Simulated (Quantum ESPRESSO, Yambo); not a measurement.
Two runs on TeWS (1T monolayer (Janus)).

The cell holds 3 atoms: 1 W, 1 S and 1 Te. Its edges and angles: a = 3.330 Å, b = 3.330 Å, c = 16.000 Å, α = 90.0°, β = 90.0°, γ = 120.0°. Vacuum lies along c.

```xyz
3
Lattice="3.3297 0.0000 0.0000 -1.6648 2.8836 0.0000 0.0000 0.0000 16.0000" Properties=species:S:1:pos:R:3
W     0.0000    0.0000    8.1828
S     0.0000    1.9224    9.6526
Te    1.6648    0.9612    6.1646
```

The structure was relaxed with PBE. The runs that relaxed it are not among those shown. Spin-orbit coupling is left out unless a run names it.

The first (Yambo, G0W0 on PBE, norm-conserving files, 6×6×1 mesh, 72 bands, screening to 74.8 eV, Godby-Needs plasmon pole) moved the gap on the mesh from 0.43 eV to 0.70 eV.

**Question.** What gap does the second give (Yambo, G0W0 on PBE with spin-orbit coupling, norm-conserving files, 6×6×1 mesh, 78 bands, screening to 47.6 eV, Godby-Needs plasmon pole)?

0.50 eV, that is −0.21 eV from the first. Spin-orbit coupling splits the edge states.

In the G0W0 run levels were corrected at 3 k points alone, so a gap called «on the mesh» is the least over those, and an edge elsewhere would be missed.

Measured cost of this study's runs, whether or not they are used above (TeWS, 3 atoms, cutoff 88 Ry), all on 4 MPI ranks of Arm Neoverse V2, shared host:

| program | run | level | k-mesh | bands | wall time |
| --- | --- | --- | --- | --- | --- |
| Quantum ESPRESSO's pw.x | SCF | PBE | 12×12×1 | – | 39 s |
| Quantum ESPRESSO's pw.x | states at fixed density | PBE | 6×6×1 | 72 | 18 s |
| Quantum ESPRESSO's pw.x | SCF | PBE, spin-orbit | 12×12×1 | – | 2.6 min |
| Quantum ESPRESSO's pw.x | states at fixed density | PBE, spin-orbit | 6×6×1 | 144 | 94 s |

Each time is that of one step. Some steps read the files of earlier runs, which need not all be listed here.

[Paths, hosts, dates, memory and timing lines, banners, echoed tables and standing remarks are left out of the program output.]

[Logs are printed without paths, hosts, clocks, repeated set-up lines and the standing remarks that a program may print on its own settings, such as how far it seeks lower states.]

[Runs of the session that timed out or met a known fault of the program may be left out.]

[Hosts, paths, dates, database ids (printed as entryN), source tags and the programs' standing remarks are cut or masked in the printed files.]

[This study's Quantum ESPRESSO runs used version 7.5.]
